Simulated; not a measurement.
# Offsets and T(E) for CaTiO3/CaSnO3, part 5 of 5

Aim: the band alignment of CaTiO3/CaSnO3 and what a thin layer of the second crystal passes. The lead is CaTiO3 perovskite(001) and the layer set into it CaSnO3 perovskite(001), on a common net of side 3.975 Å (+2.2 % and -2.1 % against typed lattice constants near PBE's). Layer spacings come from each crystal relaxed along the normal on that net, and the joins take the mean spacing. The first steps treat the bulk crystals alone. LDA has lattice constants of its own, so the true strain differs.

LDA DFT, plane waves, PAW files (the session's first sound run).

So far. Step 12 (Relaxation): The largest force component on a free atom ends at 0.026 eV/Å. Step 14 (Band offsets on the relaxed joins): The valence offset is -0.10 eV. The program warns that the averaged potential varies by up to 0.055 eV inside a window, over its limit of 0.03 eV, so these middles are not quite bulk-like.

### Step 15. The same cell, other settings

This step: LDA DFT, plane waves, PAW files; ballistic transmission by layer matching, the first crystal as both leads; changed: accuracy = "high", scf.mixing.preconditioner = "kerker_dos".

System of this step: CaTiO3 (10) / CaSnO3 (2). The cell holds 30 atoms: 18 O, 5 Ti, 6 Ca and 1 Sn. Cell: a = 3.975 Å, b = 3.975 Å, c = 22.606 Å, α = 90.0°, β = 90.0°, γ = 90.0°. Regions: 0: CaTiO3, 25 atoms (15 O, 5 Ti and 5 Ca); 1: CaSnO3, 5 atoms (3 O, 1 Sn and 1 Ca). The structure's axis is c.

This run repeats an earlier one, its twin (the barrier run, CaTiO3 10 / CaSnO3 2), with two settings changed (scf.mixing.preconditioner, accuracy; files written aside). It is meant to test whether the numerical route changes the result or only the time and how the run responds. Where the input is shown as a difference, that is against the step before, not the twin.

Input file input.yaml:

```yaml
crystal:
  lattice:
    - [3.975, 0.0, 0.0]
    - [0.0, 3.975, 0.0]
    - [0.0, 0.0, 22.6058754193]
  atoms:
    - { symbol: O, position: [0.5, 0.0, 0.0] }
    - { symbol: O, position: [0.0, 0.5, 0.0] }
    - { symbol: Ti, position: [0.5, 0.5, 0.0] }
    - { symbol: O, position: [0.5, 0.5, 0.0823842036] }
    - { symbol: Ca, position: [0.0, 0.0, 0.0823842036] }
    - { symbol: O, position: [0.5, 0.0, 0.1647684072] }
    - { symbol: O, position: [0.0, 0.5, 0.1647684072] }
    - { symbol: Ti, position: [0.5, 0.5, 0.1647684072] }
    - { symbol: O, position: [0.5, 0.5, 0.2471526108] }
    - { symbol: Ca, position: [0.0, 0.0, 0.2471526108] }
    - { symbol: O, position: [0.5, 0.0, 0.3295368144] }
    - { symbol: O, position: [0.0, 0.5, 0.3295368144] }
    - { symbol: Ti, position: [0.5, 0.5, 0.3295368144] }
    - { symbol: O, position: [0.5, 0.5, 0.411921018] }
    - { symbol: Ca, position: [0.0, 0.0, 0.411921018] }
    - { symbol: O, position: [0.5, 0.0, 0.4943052216] }
    - { symbol: O, position: [0.0, 0.5, 0.4943052216] }
    - { symbol: Ti, position: [0.5, 0.5, 0.4943052216] }
    - { symbol: O, position: [0.5, 0.5, 0.5766894252] }
    - { symbol: Ca, position: [0.0, 0.0, 0.5766894252] }
    - { symbol: O, position: [0.5, 0.0, 0.6590736289] }
    - { symbol: O, position: [0.0, 0.5, 0.6590736289] }
    - { symbol: Ti, position: [0.5, 0.5, 0.6590736289] }
    - { symbol: O, position: [0.5, 0.5, 0.7414578325] }
    - { symbol: Ca, position: [0.0, 0.0, 0.7414578325] }
    - { symbol: O, position: [0.5, 0.0, 0.8266894252] }
    - { symbol: O, position: [0.0, 0.5, 0.8266894252] }
    - { symbol: Sn, position: [0.5, 0.5, 0.8266894252] }
    - { symbol: O, position: [0.5, 0.5, 0.9147684072] }
    - { symbol: Ca, position: [0.0, 0.0, 0.9147684072] }
kpoints:
  mp_grid: { grid: [6, 6, 1] }
scf:
  occupations: { method: fixed }
  max_iter: 120
  mixing: { preconditioner: kerker_dos }
hamiltonian:
  xc: lda
output:
  eigenvalues: true
  transmission:
    leads: [[10, 15]]
    kpoints: [[0.0, 0.0], [0.5, 0.5]]
    e_range: [-1.5, 3.7]
    de: 0.07
  write_potential: true
  write_density: true
  volumetric_format: npy
accuracy: high
```

Command:

```console
$ dft run input.yaml --threads 8 --pin off --max-ram 20480MiB --backend cpu --events-out ev --progress --plain --runs-dir out
```

Numbers of over 12 decimals in the logs are rounded to 6 here.

What it wrote:

```text
[...]
Crystal: 30 atoms, lattice volume = 357.187 Å³
Basis set: ecut = 420 eV, 7027 PW (Γ)
Bands: 151, of which v1, the nominal top of the filled ones, is band 121 counted from 1 (120 counted from 0)
Symmetry: 8 space group operations
[...]
k-points: 10 of 36
[...]
SCF iter   1: F=—  HF=-38806.620144 eV  |F-HF|=—  |Δ(HF+E_count)|=         —  Δρ=1.97e-2  dr2=1.31e0  ethr=1.77e-3  ⟨swp⟩=4.6  Hψ=5423  notcnv=0  defer=248
[...]
SCF iter  20: F=-38806.318947 eV  HF=-38806.318947 eV  |F-HF|=3.84e-8  |Δ(HF+E_count)|=   1.29e-8  Δρ=1.71e-6  dr2=4.13e-8  ethr=4.13e-11  ⟨swp⟩=2.1  Hψ=2751  notcnv=0
SCF 1 converged in 20 iterations: F = -38806.318947 eV  dr2 = 4.13e-8
[...]
transmission: 17 of 70 steps passed
transmission: 28 of 70 steps passed
[...]
transmission: 70 of 70 steps passed
SCF converged after 20 iterations
Free energy (F): -38806.318947 eV
[...]
Internal energy: -38806.318947 eV  (E = F + TS)
E sigma→0 (E₀):  -38806.318947 eV
Fermi energy:    8.734603 eV
[...]
--- Band table (eV; the first three rows and the last of 10) ---
  k-point 0: bands = [... 117 lower, 8.1600, 8.1929, 8.2416, 8.2416, 10.4648, 10.5192, 10.5791, 10.6398, ... 26 higher]
  k-point 1: bands = [... 117 lower, 7.8924, 7.9697, 8.0847, 8.1147, 10.7820, 11.0029, 11.0478, 11.0796, ... 26 higher]
  k-point 2: bands = [... 117 lower, 8.0093, 8.2316, 8.2845, 8.3332, 10.8565, 11.3094, 11.8384, 11.9093, ... 26 higher]
  k-point 9: bands = [... 117 lower, 8.6479, 8.6619, 8.7346, 8.7346, 12.3759, 12.3759, 12.4862, 12.4862, ... 26 higher]
--- Transmission ---
  basis      : 137 plane waves across, 35 finite elements along
  points     : 2, as listed
[...]
channels       : 0.000000e0 a spin
[...]
slowest decay  : 0.2331 /Å at (0.0000, 0.0000)
  junction   : crystal 0 to crystal 0, 9.55 to 28.43 Å
    transmission   : 0.000000e0 a spin
[...]
```

Wall time 27 s (8 threads of Arm Neoverse V1, shared host); peak memory 2.1 GiB; 3.5 min of CPU time.

Numbers from this step:

```
free energy                      : -38806.3189 eV
Fermi energy                     : 8.735 eV
gap on the k-mesh                : 1.730 eV
potential step in the lower lead : 25.9 meV
```

One spin. The transmission, mean over the listed wavevectors by energy, zero at the highest filled level on the SCF mesh:

```tsv
energy (eV)	transmission, mean over the listed wavevectors
-1.50	1.90
-1.29	2.23
-1.15	1.67
-0.94	1.33
-0.80	1.26
-0.59	1.13
-0.45	1.01
-0.24	0.949
-0.10	0.895
-0.03	0.736
0.11	0
0.32	0
0.46	0
0.67	0
0.81	0
1.02	0
1.16	0
1.37	0
1.51	0
1.72	6.5e-7
1.86	2.5e-4
2.07	0.00162
2.28	0.00246
2.42	0.00281
2.63	0.00312
2.77	0.00319
2.98	0.00314
3.12	0.00303
3.33	0.00274
3.47	0.00248
3.68	0.0450
```

The mean transmission between -1.50 and +3.68 eV is 0.395 against 0.395 in the twin: no change within 1 %.

### Step 16. A check of the settings

This step: LDA DFT, plane waves, PAW files; ballistic transmission by layer matching, the first crystal as both leads; changed: total_charge = -6.

This run repeats an earlier one, its twin (the barrier run, CaTiO3 10 / CaSnO3 2), with one setting changed (total_charge; files written aside). The setting was drawn as a possible misstep, on purpose. Where the input is shown as a difference, that is against the step before, not the twin.

input.yaml, as its differences from that of step 15:

```diff
@@ -41,3 +41,2 @@
   max_iter: 120
-  mixing: { preconditioner: kerker_dos }
 hamiltonian:
@@ -54,2 +53,2 @@
   volumetric_format: npy
-accuracy: high
+total_charge: -6
```

What it wrote:

```text
Engine: dft, aarch64-unknown-linux-gnu
Pseudopotentials: kind: paw
Pseudopotential: O, paw, valence charge 6, recommended cutoff 420 eV (normal), O.paw
Pseudopotential: Ti, paw, valence charge 12, recommended cutoff 420 eV (normal), Ti.paw
Pseudopotential: Ca, paw, valence charge 10, recommended cutoff 420 eV (normal), Ca.paw
Pseudopotential: Sn, paw, valence charge 14, recommended cutoff 420 eV (normal), Sn.paw
Functional definition: SPW92
  exchange = slater_x
  correlation = pw_c
Crystal: 30 atoms, lattice volume = 357.187 Å³
Basis set: ecut = 420 eV, 7027 PW (Γ)
Bands: 154, of which v1, the nominal top of the filled ones, is band 124 counted from 1 (123 counted from 0)
Symmetry: 8 space group operations
Space group: P4mm (ITA 99), of the structure as read, at distance tolerance 7.1e-5 Å
k-points: 10 of 36
Non-local potential: O, projectors of the file, l = 0: 2, l = 1: 2, l = 2: 1
Non-local potential: Ti, projectors of the file, l = 0: 3, l = 1: 2, l = 2: 3, l = 3: 1
Non-local potential: Ca, projectors of the file, l = 0: 3, l = 1: 2, l = 2: 2
Non-local potential: Sn, projectors of the file, l = 0: 2, l = 1: 2, l = 2: 2, l = 3: 2
PAW form: soft (Blöchl's): semilocal exchange-correlation on the pseudo side does not see the compensation charge
PAW frozen core: O, regenerated for the run's functional, and the local potential with it (the file was generated under x = pbe(κ = 0.804, μ = 0.219515), c = pbe(β = 0.066725))
PAW frozen core: Ti, regenerated for the run's functional, and the local potential with it (the file was generated under x = pbe(κ = 0.804, μ = 0.219515), c = pbe(β = 0.066725))
PAW frozen core: Ca, regenerated for the run's functional, and the local potential with it (the file was generated under x = pbe(κ = 0.804, μ = 0.219515), c = pbe(β = 0.066725))
PAW frozen core: Sn, regenerated for the run's functional, and the local potential with it (the file was generated under x = pbe(κ = 0.804, μ = 0.219515), c = pbe(β = 0.066725))
PAW one-centre angular grid: O, 110 points (default); XC on 64 Gauss nodes
PAW one-centre angular grid: Ti, 590 points (default); XC on 64 Gauss nodes
PAW one-centre angular grid: Ca, 110 points (default); XC on 64 Gauss nodes
PAW one-centre angular grid: Sn, 590 points (default); XC on 64 Gauss nodes
Initial density: superposition of atomic densities (neutral atoms scaled as one to the charged cell's electrons: chi_scale 0, normalization atom), corrected by the library's trained network
Initial wavefunctions: pseudopotential atomic-orbital guess
Functional: x = slater, c = lda
SCF iter   1: F=—  HF=-38737.339900 eV  |F-HF|=—  |Δ(HF+E_count)|=         —  Δρ=9.04e-2  dr2=1.14e2  ethr=1.77e-3  ⟨swp⟩=5.6  Hψ=5757  notcnv=0  defer=268
preconditioner: auto → Resta (q_TF=auto, 2.567 Å⁻¹)  ε∞=5.2  [insulator: Δε(μ)=0.000 eV  Ē_g=13.423 eV  n_scr=114 (ndim 8)  ℏωp=27.5 eV  f_vac=0.001  ε∞_Penn≈5.2]
SCF iter   2: F=—  HF=-38776.100909 eV  |F-HF|=—  |Δ(HF+E_count)|=    3.88e1  Δρ=2.47e-1  dr2=3.69e3  ethr=1.77e-3  ⟨swp⟩=6.1  Hψ=4582  notcnv=0  defer=267  recentre
SCF iter   3: F=—  HF=-38735.316325 eV  |F-HF|=—  |Δ(HF+E_count)|=    4.08e1  Δρ=6.61e-2  dr2=9.14e1  ethr=1.77e-3  ⟨swp⟩=4.3  Hψ=3500  notcnv=0  defer=265
SCF iter   4: F=—  HF=-38735.251212 eV  |F-HF|=—  |Δ(HF+E_count)|=   6.51e-2  Δρ=6.22e-2  dr2=1.34e2  ethr=1.77e-3  ⟨swp⟩=5.1  Hψ=2590  notcnv=0  defer=265
SCF iter   5: F=—  HF=-38733.684748 eV  |F-HF|=—  |Δ(HF+E_count)|=    1.57e0  Δρ=6.07e-2  dr2=6.33e1  ethr=1.77e-3  ⟨swp⟩=4.1  Hψ=2005  notcnv=0  defer=263
SCF iter   6: F=—  HF=-38732.435380 eV  |F-HF|=—  |Δ(HF+E_count)|=    1.25e0  Δρ=2.91e-2  dr2=1.37e1  ethr=1.77e-3  ⟨swp⟩=3.2  Hψ=2718  notcnv=0  defer=251
SCF iter   7: F=—  HF=-38732.597640 eV  |F-HF|=—  |Δ(HF+E_count)|=   1.62e-1  Δρ=4.13e-2  dr2=2.21e1  ethr=1.77e-3  ⟨swp⟩=3.1  Hψ=3019  notcnv=0  defer=255
SCF iter   8: F=—  HF=-38732.343475 eV  |F-HF|=—  |Δ(HF+E_count)|=   2.54e-1  Δρ=4.83e-2  dr2=4.01e1  ethr=1.77e-3  ⟨swp⟩=2.2  Hψ=1422  notcnv=0  defer=253
SCF iter   9: F=—  HF=-38733.082560 eV  |F-HF|=—  |Δ(HF+E_count)|=   7.39e-1  Δρ=6.04e-2  dr2=1.10e2  ethr=1.77e-3  ⟨swp⟩=2.8  Hψ=2910  notcnv=0  defer=264  recentre
SCF iter  10: F=—  HF=-38731.936786 eV  |F-HF|=—  |Δ(HF+E_count)|=    1.15e0  Δρ=3.31e-2  dr2=3.89e1  ethr=1.77e-3  ⟨swp⟩=3.1  Hψ=3371  notcnv=0  defer=245
[...]
SCF iter 111: F=—  HF=-38731.625988 eV  |F-HF|=—  |Δ(HF+E_count)|=   6.53e-5  Δρ=2.78e-3  dr2=2.15e-1  ethr=4.42e-6  ⟨swp⟩=1.0  Hψ=1373  notcnv=0  defer=213
SCF iter 112: F=—  HF=-38731.626125 eV  |F-HF|=—  |Δ(HF+E_count)|=   1.37e-4  Δρ=9.88e-4  dr2=2.85e-2  ethr=4.42e-6  ⟨swp⟩=1.1  Hψ=1334  notcnv=0  defer=213
SCF iter 113: F=—  HF=-38731.625924 eV  |F-HF|=—  |Δ(HF+E_count)|=   2.00e-4  Δρ=7.64e-4  dr2=1.65e-2  ethr=4.42e-6  ⟨swp⟩=1.1  Hψ=1354  notcnv=0  defer=213
SCF iter 114: F=—  HF=-38731.625840 eV  |F-HF|=—  |Δ(HF+E_count)|=   8.46e-5  Δρ=6.80e-4  dr2=1.29e-2  ethr=4.42e-6  ⟨swp⟩=1.1  Hψ=1376  notcnv=0  defer=213
SCF iter 115: F=—  HF=-38731.626140 eV  |F-HF|=—  |Δ(HF+E_count)|=   3.01e-4  Δρ=2.82e-3  dr2=2.21e-1  ethr=4.42e-6  ⟨swp⟩=1.1  Hψ=1329  notcnv=0  defer=213  recentre
SCF iter 116: F=—  HF=-38731.626209 eV  |F-HF|=—  |Δ(HF+E_count)|=   6.83e-5  Δρ=2.84e-3  dr2=2.24e-1  ethr=4.42e-6  ⟨swp⟩=1.1  Hψ=1329  notcnv=0  defer=213
SCF iter 117: F=—  HF=-38731.625983 eV  |F-HF|=—  |Δ(HF+E_count)|=   2.26e-4  Δρ=8.50e-4  dr2=2.05e-2  ethr=4.42e-6  ⟨swp⟩=1.1  Hψ=1334  notcnv=0  defer=213
SCF iter 118: F=—  HF=-38731.626414 eV  |F-HF|=—  |Δ(HF+E_count)|=   4.31e-4  Δρ=2.76e-3  dr2=2.11e-1  ethr=4.42e-6  ⟨swp⟩=18.8  Hψ=10568  notcnv=0  recentre
SCF iter 119: F=—  HF=-38731.626434 eV  |F-HF|=—  |Δ(HF+E_count)|=   2.02e-5  Δρ=2.77e-3  dr2=2.12e-1  ethr=4.42e-6  ⟨swp⟩=1.0  Hψ=2908  notcnv=0
SCF iter 120: F=—  HF=-38731.626362 eV  |F-HF|=—  |Δ(HF+E_count)|=   7.25e-5  Δρ=6.95e-4  dr2=1.32e-2  ethr=4.42e-6  ⟨swp⟩=3.0  Hψ=3629  notcnv=0
Error: did not converge after 120 iterations: dr2 = 1.32e-2 (threshold 1.00e-7), under the density mixer `msr1`, which `scf.mixing.algorithm: auto` chose by the deck's other keys (type `scf.mixing.algorithm: msr1` to keep it); at k-index 1, counted from 0 in this SCF's own list of k-points, the highest band that the last eigensolve's fill by count filled, 12.378045 eV, and the lowest that it left empty, 12.378717 eV, [...]
```

Elapsed: 67 s, on 8 threads; peak memory 2.1 GiB.

Residual by cycle:

cycle, log10 residual and a bar from the least value:
```
        1        2.1 ##############################
       12        1.0 ######################
       23       -1.6 ##
       33       -1.8 
       44       -1.9 
       55       -1.6 ##
       66       -0.6 #########
       77       -0.7 #########
       88       -0.7 #########
       98       -0.7 #########
      109       -1.7 #
      120       -1.9
```

No converged result was reached; the numbers in the log don't describe the system.

After 120 cycles the residual stands at 0.013, against 0.013 at cycle 61 and a least value of 0.011. The cap of 120 cycles in the input ended the loop.

The program's message: “Error: did not converge after 120 iterations: dr2 = 1.32e-2 (threshold 1.00e-7), under the density mixer `msr1`, which `scf.mixing.algorithm: auto` chose by the deck's other keys (type `scf.mixing.alg …”

The fault put into the input: a charge that the system can't hold (total_charge = -6).

### Step 17. Summary of results

```
valence-band offset (barrier less lead)    : -0.163 eV
conduction-band offset (barrier less lead) : 0.204 eV
valence-band offset, relaxed joins         : -0.0957 eV
conduction-band offset, relaxed joins      : 0.271 eV
```

**Reading.** On joins as laid the valence offset is -0.16 eV and the conduction offset +0.20 eV. The second crystal's gap straddles the lead's (type I), so it is a barrier for electrons and for holes. The offsets join the lowest edges, whatever their valley, so carriers of one wavevector can meet a higher barrier. On relaxed joins the offsets are -0.10 and +0.27 eV, of the same type. A semilocal functional narrows gaps, and that error enters the offsets. The transmission is the mean over the listed wavevectors alone, without spin-orbit coupling.

[Logs are printed without paths, hosts, clocks, repeated set-up lines and the standing remarks that a program may print on its own settings, such as how far it seeks lower states.]

[Hosts, paths, dates, database ids (printed as entryN), source tags and the programs' standing remarks are cut or masked in the printed files.]
